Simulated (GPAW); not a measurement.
# Work function of Hf2CS2 MXene monolayer at several levels, part 2 of 2

Wanted: work functions and dipole of Hf2CS2 MXene monolayer, with the cost of each level.

GPAW 26.7.0; GPAW, PAW setups; layer in a repeated cell with vacuum, relaxation of atoms and in-plane cell (the session's first sound run).

So far, upper work function (eV): step 3 (plane waves, PBE) 6.21; step 4 (OptPBE vdW: xc = "optPBE-vdW", GPAW, PAW setups, GPAW) 6.41; step 5 (self-consistent run: xc = "LDA") 6.46; step 6 (self-consistent run: xc = "vdW-DF2", GPAW, PAW setups, GPAW) 6.52.

## Step 7: Self-consistent run: xc = "revPBE"

Level of this step: GPAW, PAW setups; slab in vacuum (GPAW).

The same geometry under revPBE, to see how far the functional moves the levels against the vacuum.

File run.py:

```python
import json
import numpy as np
from ase import Atoms
from gpaw import GPAW, PW

slab = Atoms(
    ['S', 'Hf', 'C', 'Hf', 'S'],
    positions=[
        [0.00000, 1.98705, 8.00000],
        [1.72084, 0.99352, 9.55482],
        [0.00000, 0.00000, 10.87979],
        [0.00000, 1.98705, 12.20476],
        [1.72084, 0.99352, 13.75958]],
    cell=[[3.44167, -0.0, 0.0], [-1.72084, 2.98058, 0.0], [0.0, 0.0, 21.7596]],
    pbc=[True, True, False])

slab.calc = GPAW(mode=PW(500), xc='revPBE', kpts={'size': (12, 12, 1), 'gamma': True},
                 occupations={'name': 'fermi-dirac', 'width': 0.05}, nbands='160%',
                 convergence={'density': 1e-05}, maxiter=200,
                 poissonsolver={'dipolelayer': 'xy'},
                 symmetry={'tolerance': 1e-3}, txt='slab.txt')
result = {}
energy = slab.get_potential_energy()
fermi = slab.calc.get_fermi_level()
v = slab.calc.get_electrostatic_potential().mean((0, 1)) - fermi
n = slab.calc.get_pseudo_density().mean((0, 1))
L = slab.cell[2, 2]
z = np.arange(len(v)) * L / len(v)
low, high = slab.positions[:, 2].min(), slab.positions[:, 2].max()
below, above = np.interp([low - 5.8, high + 5.8], z, v)
slopes = [np.interp(x, z, np.gradient(v, z)) for x in (low - 5.8, high + 5.8)]
eps = np.array([[slab.calc.get_eigenvalues(k, s) for k in range(len(slab.calc.get_ibz_k_points()))]
                for s in range(slab.calc.get_number_of_spins())]) - fermi
top, bottom = eps[eps < 0].max(), eps[eps > 0].min()
dipole = slab.get_dipole_moment()[2]
print(f'energy {energy:.4f} eV, Fermi level {fermi:.4f} eV, dipole {dipole:.5f} e A')
print(f'potential 5.8 A off the faces, from the Fermi level: lower {below:.4f} eV, upper {above:.4f} eV')
print(f'slope of the potential there: lower {slopes[0]:.5f}, upper {slopes[1]:.5f} eV/A')
print(f'nearest levels on the mesh: {top:.4f} and {bottom:.4f} eV')
print('magnetic moment', round(slab.get_magnetic_moment(), 3))
result.update(energy=energy, fermi=fermi, dipole=dipole, below=below, above=above, slopes=slopes, edges=[top, bottom],
              z=z.tolist(), v=v.tolist(), n=n.tolist(), positions=slab.positions.tolist(),
              forces=slab.get_forces(apply_constraint=False).tolist(), moments=slab.get_magnetic_moments().tolist())
json.dump(result, open('result.json', 'w'))
```

Started as:

```console
> OMP_NUM_THREADS=1 OPENBLAS_NUM_THREADS=1 python run.py
```

The log of the run:

```text
energy -36.9517 eV, Fermi level -0.7315 eV, dipole -0.00049 e A
potential 5.8 A off the faces, from the Fermi level: lower 6.1142 eV, upper 6.1197 eV
slope of the potential there: lower 0.00002, upper -0.00002 eV/A
nearest levels on the mesh: -0.0589 and 0.1148 eV
magnetic moment 0.0
```

Wall time 53 s (1 thread of INTEL XEON PLATINUM 8581C at 2.10GHz (Emerald Rapids), shared host); peak memory 0.28 GiB.

This step gave:

* dipole along the normal: -4.92e-4 e·Å
* levels nearest the Fermi level on the mesh: -0.05889, 0.1148 eV from the Fermi level
* upper work function: 6.120 eV
* lower work function: 6.114 eV

The upper face's work function is 6.120 eV, against 6.213 eV in the first plane-wave PBE run at this geometry.

## Step 8: Self-consistent run: xc = "RPBE"

The same geometry under RPBE, to see how far the functional moves the levels against the vacuum.

run.py: that of step 7 with these lines changed.

```diff
@@ -16,3 +16,3 @@
 
-slab.calc = GPAW(mode=PW(500), xc='revPBE', kpts={'size': (12, 12, 1), 'gamma': True},
+slab.calc = GPAW(mode=PW(500), xc='RPBE', kpts={'size': (12, 12, 1), 'gamma': True},
                  occupations={'name': 'fermi-dirac', 'width': 0.05}, nbands='160%',
```

The log of the run:

```text
energy -36.6730 eV, Fermi level -0.7205 eV, dipole -0.00049 e A
potential 5.8 A off the faces, from the Fermi level: lower 6.1150 eV, upper 6.1205 eV
slope of the potential there: lower 0.00002, upper -0.00002 eV/A
nearest levels on the mesh: -0.0567 and 0.1093 eV
magnetic moment 0.0
```

Elapsed: 51 s, on 1 thread; peak memory 0.28 GiB.

Numbers from this step:

| Quantity | Value |
| --- | --- |
| levels nearest the Fermi level on the mesh | -0.05669, 0.1093 eV from the Fermi level |
| upper work function | 6.121 eV |
| lower work function | 6.115 eV |

The upper face's work function is 6.121 eV, against 6.213 eV in the first plane-wave PBE run at this geometry.

## Step 9: Real-space grid: mode = "fd"

A real-space grid is a second complete basis, so it checks the plane-wave result.

run.py: that of step 8 with these lines changed.

```diff
@@ -3,3 +3,3 @@
 from ase import Atoms
-from gpaw import GPAW, PW
+from gpaw import GPAW
 
@@ -16,3 +16,3 @@
 
-slab.calc = GPAW(mode=PW(500), xc='RPBE', kpts={'size': (12, 12, 1), 'gamma': True},
+slab.calc = GPAW(mode='fd', h=0.18, xc='PBE', kpts={'size': (12, 12, 1), 'gamma': True},
                  occupations={'name': 'fermi-dirac', 'width': 0.05}, nbands='160%',
```

The log of the run:

```text
energy -38.4861 eV, Fermi level -6.2103 eV, dipole -0.00032 e A
potential 5.8 A off the faces, from the Fermi level: lower 6.2075 eV, upper 6.2131 eV
slope of the potential there: lower -0.00000, upper 0.00000 eV/A
nearest levels on the mesh: -0.0634 and 0.1273 eV
magnetic moment 0.0
```

Wall time 2 min (1 thread); peak memory 0.64 GiB.

This step gave:

```yaml
dipole_along_the_normal: -3.20e-4 e·Å
levels_nearest_the_fermi_level_on_the_mesh: -0.06341, 0.1273 eV from the Fermi level
upper_work_function: 6.213 eV
lower_work_function: 6.208 eV
```

The electrostatic potential energy of an electron (without an applied field's), less the Fermi level, planar mean oscillates, so the rows of the table below give means over windows of 1.72 Å about each position, cut where the curve ends. Its maxima inside the range that stand out by 2 % of the span (Å: eV): 8.7: -5.16, 10.4: -5.19, 11.3: -5.19, 13.1: -5.16. Its minima: 8.0: -14.8, 9.5: -19.0, 10.9: -8.97, 12.2: -19.0, 13.8: -14.8.

Table of electrostatic potential energy of an electron (without an applied field's), less the Fermi level, planar mean by z; means over each step:

z (Å), electrostatic potential energy of an electron (without an applied field's), less the Fermi level, planar mean (eV) and a bar from the least value:
```
     0.86        6.2 ##############################
     2.58        6.2 ##############################
     4.30        6.2 ##############################
     6.02        6.0 ##############################
     7.74       -5.3 ###########
     9.46      -11.9 
    11.18       -8.2 ######
    12.90      -11.5 #
    14.62        0.2 ####################
    16.34        6.2 ##############################
    18.06        6.2 ##############################
    19.78        6.2 ##############################
    21.50        6.2 ##############################
```

The upper face's work function is 6.213 eV, against 6.213 eV in the first plane-wave PBE run at this geometry.

## Step 10: Atomic orbitals: mode = "lcao"

Atom-centred orbitals end a few angstrom from the surface, which tests how much the density's tail matters.

run.py: that of step 9 with these lines changed.

```diff
@@ -16,4 +16,4 @@
 
-slab.calc = GPAW(mode='fd', h=0.18, xc='PBE', kpts={'size': (12, 12, 1), 'gamma': True},
-                 occupations={'name': 'fermi-dirac', 'width': 0.05}, nbands='160%',
+slab.calc = GPAW(mode='lcao', basis='dzp', h=0.18, xc='PBE', kpts={'size': (12, 12, 1), 'gamma': True},
+                 occupations={'name': 'fermi-dirac', 'width': 0.05}, nbands='120%',
                  convergence={'density': 1e-05}, maxiter=200,
```

The log of the run:

```text
energy -37.3049 eV, Fermi level -6.2631 eV, dipole -0.00032 e A
potential 5.8 A off the faces, from the Fermi level: lower 6.2603 eV, upper 6.2658 eV
slope of the potential there: lower 0.00000, upper 0.00000 eV/A
nearest levels on the mesh: -0.0743 and 0.1501 eV
magnetic moment 0.0
```

Run time: 3.7 min. Hardware: 1 thread; peak memory 0.32 GiB.

Numbers from this step:

| Property | Result |
| --- | --- |
| levels nearest the Fermi level on the mesh | -0.07431, 0.1501 eV from the Fermi level |
| upper work function | 6.266 eV |
| lower work function | 6.260 eV |

The electrostatic potential energy of an electron (without an applied field's), less the Fermi level, planar mean oscillates, so the rows of the table below give means over windows of 1.72 Å about each position, cut where the curve ends. Its maxima inside the range that stand out by 2 % of the span (Å: eV): 8.7: -5.27, 10.4: -5.26, 11.3: -5.26, 13.1: -5.27. Its minima: 8.0: -14.8, 9.5: -19.0, 10.9: -9.03, 12.2: -19.0, 13.8: -14.8.

Electrostatic potential energy of an electron (without an applied field's), less the Fermi level, planar mean against z; means over each step:

```
z (Å)  electrostatic potential energy of an electron (without an applied field's), less the Fermi level, planar mean (eV)
 0.86                                                                                                                6.26
 2.58                                                                                                                6.26
 4.30                                                                                                                6.26
 6.02                                                                                                                6.05
 7.74                                                                                                               -5.34
 9.46                                                                                                               -12.0
11.18                                                                                                               -8.29
12.90                                                                                                               -11.6
14.62                                                                                                               0.210
16.34                                                                                                                6.24
18.06                                                                                                                6.27
19.78                                                                                                                6.27
21.50                                                                                                                6.27
```

The upper face's work function is 6.266 eV, against 6.213 eV in the first plane-wave PBE run at this geometry.

## Step 11: The ladder

Times are for 1 thread of INTEL XEON PLATINUM 8581C at 2.10GHz (Emerald Rapids), shared host. The runs compared:

```
no.         run  upper work function (eV)  lower work function (eV)     time  memory (GiB)
  1          pw                     6.213                     6.208     51 s          0.28
  2  optPBE vdW                     6.407                     6.401     66 s          0.48
  3         LDA                     6.455                     6.450     51 s          0.28
  4     vdW DF2                     6.520                     6.515     63 s          0.48
  5      revPBE                     6.120                     6.114     53 s          0.28
  6        RPBE                     6.121                     6.115     51 s          0.28
  7          fd                     6.213                     6.208    2 min          0.64
  8        lcao                     6.266                     6.260  3.7 min          0.32
```

## Step 12: Side by side

Results and costs are gathered.

This step: comparison of work functions, dipole and cost (GPAW 26.7.0).

Ladder, by row:

```
      step  code  work function, upper (eV)  work function, lower (eV)  dipole (e Å)  wall time (s)  peak memory (GiB)  threads
        pw  GPAW                      6.213                      6.208      -4.93e-4          50.88               0.28        1
optPBE-vdW  GPAW                      6.407                      6.401      -4.93e-4          65.63               0.48        1
       LDA  GPAW                      6.455                       6.45      -4.93e-4          51.44               0.28        1
   vdW-DF2  GPAW                       6.52                      6.515      -4.93e-4          63.34               0.48        1
    revPBE  GPAW                       6.12                      6.114      -4.92e-4          52.85               0.28        1
      RPBE  GPAW                      6.121                      6.115      -4.92e-4          51.18               0.28        1
        fd  GPAW                      6.213                      6.208      -3.20e-4          120.9               0.64        1
      lcao  GPAW                      6.266                       6.26      -3.20e-4          224.8               0.32        1
```

## Step 13: A changed run

One more run, with changed settings.

This step: GPAW, PAW setups; slab in vacuum (GPAW 26.7.0).

run.py: that of step 10 with these lines changed.

```diff
@@ -3,3 +3,4 @@
 from ase import Atoms
-from gpaw import GPAW
+from gpaw import GPAW, PW
+from gpaw.external import ConstantElectricField
 
@@ -16,6 +17,7 @@
 
-slab.calc = GPAW(mode='lcao', basis='dzp', h=0.18, xc='PBE', kpts={'size': (12, 12, 1), 'gamma': True},
-                 occupations={'name': 'fermi-dirac', 'width': 0.05}, nbands='120%',
-                 convergence={'density': 1e-05}, maxiter=200,
+slab.calc = GPAW(mode=PW(500), xc='PBE', kpts={'size': (12, 12, 1), 'gamma': True},
+                 occupations={'name': 'fermi-dirac', 'width': 0.05}, nbands='160%',
+                 convergence={'density': 1e-05}, maxiter=75,
                  poissonsolver={'dipolelayer': 'xy'},
+                 external=ConstantElectricField(3.0, [0, 0, 1]),
                  symmetry={'tolerance': 1e-3}, txt='slab.txt')
```

The log of the run:

```text
energy -41.0744 eV, Fermi level -3.4497 eV, dipole 1.96986 e A
potential 5.8 A off the faces, from the Fermi level: lower 28.2507 eV, upper -4.6717 eV
slope of the potential there: lower -1.81448, upper 0.04408 eV/A
nearest levels on the mesh: -0.0600 and 0.0345 eV
magnetic moment 0.0
```

Run time: 4.2 min. Hardware: 1 thread; peak memory 0.6 GiB.

The run finished. A setting was moved off its sound value on purpose, so it serves as a test and not as the result.

The fault put into the input: a field far too strong (field = 3.0).

The two runs compared:

```
                     quantity  this run  sound run  difference
dipole along the normal (e·Å)    1.9699  -4.925e-4        1.97
```

One result that differs is the dipole along the normal, 1.97 e·Å against -4.9e-4 e·Å.

## Step 14: Summary of results

- work function, upper and lower face: 6.213 and 6.208 eV
- dipole along the normal: -4.9e-4 e Å, near the numerical noise

**Reading.** With plane waves and PBE the work function is 6.21 eV on the upper face and 6.21 eV on the lower. Over the sound runs of the table the upper face's work function spans 6.120 (revPBE) to 6.520 eV (vdW-DF2). The starting lattice was a guess from atomic radii; the relaxation moved it by 5 %. The small printed dipole stands for a step of 8.7 meV from the lower to the upper face, and the probes find 5.5 meV; values this small are near the numerical noise of both. The layer's cell and atoms come from the relaxation; spin-orbit coupling and temperature are left out.

[Logs are printed without paths, hosts, clocks, repeated set-up lines and the standing remarks that a program may print on its own settings, such as how far it seeks lower states.]

[Hosts, paths, dates, database ids (printed as entryN), source tags and the programs' standing remarks are cut or masked in the printed files.]
